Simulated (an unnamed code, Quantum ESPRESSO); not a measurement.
# hBN, 2 layers, AA' stacking: the vacuum level over the valence top at a withheld member of a series

How the rows were computed: Quantum ESPRESSO 7.5, PBE, SG15 norm-conserving. Cell and atoms are relaxed under PBE-D3(BJ) (GBRV files) and held. Screened hybrids with norm-conserving files, screening 0.106 per bohr, fixed occupations, a 9×9×1 mesh with exchange on 3×3×1 q points. Levels count from the potential in the middle of the vacuum. The series steps the share of short-range exact exchange (0.25 is HSE06, 0 is PBE).

| share of short-range exact exchange | vacuum level over the valence top (eV) |
| --- | --- |
| 0 | 5.872 |
| 0.125 | 6.265 |
| 0.25 | 6.673 |
| 0.3 | 6.841 |

**Question.** What is the vacuum level over the valence top at 0.4?

**Worked estimate.** The rows at 0.25 and 0.3 give a slope of (6.841 − (6.673))/(0.3 − (0.25)) = 3.36, so a straight line gives 7.177 eV. A parabola through these and the row at 0.125 gives 7.185 eV.

What the calculation gave: 7.182 eV. The line misses by −0.005 and the parabola by +0.003 eV. Both misses are under 5 % of the step from the nearer row.

Caveats: Gaps are those of the mesh; no spin-orbit coupling; the q mesh was not tested; the geometry stays that of PBE-D3(BJ).

Wall times in the study that this comes from, which may hold more runs than are used here (BN, 4 atoms), all on 4 MPI ranks of Arm Neoverse V1, shared host:

| program | run | level | k-mesh | cutoff | runs | wall time |
| --- | --- | --- | --- | --- | --- | --- |
| Quantum ESPRESSO's pw.x | SCF | PBE | 9×9×1 | 60 Ry | 1 | 4.6 s |
| Quantum ESPRESSO's pp.x | post-processing | PBE | – | – | 1 | 0.65 s |
| Quantum ESPRESSO's pw.x | SCF | screened hybrid | 9×9×1 | 60 Ry | 3 | 16 to 22 s each |
| Quantum ESPRESSO's pp.x | post-processing | screened hybrid | – | – | 3 | 0.65 to 0.66 s each |
| Quantum ESPRESSO's pw.x | SCF | HSE06 | 9×9×1 | 60 Ry | 1 | 19 s |
| Quantum ESPRESSO's pp.x | post-processing | HSE06 | – | – | 1 | 0.65 s |

Each time is that of one step. Some steps read the files of earlier runs, which need not all be listed here.
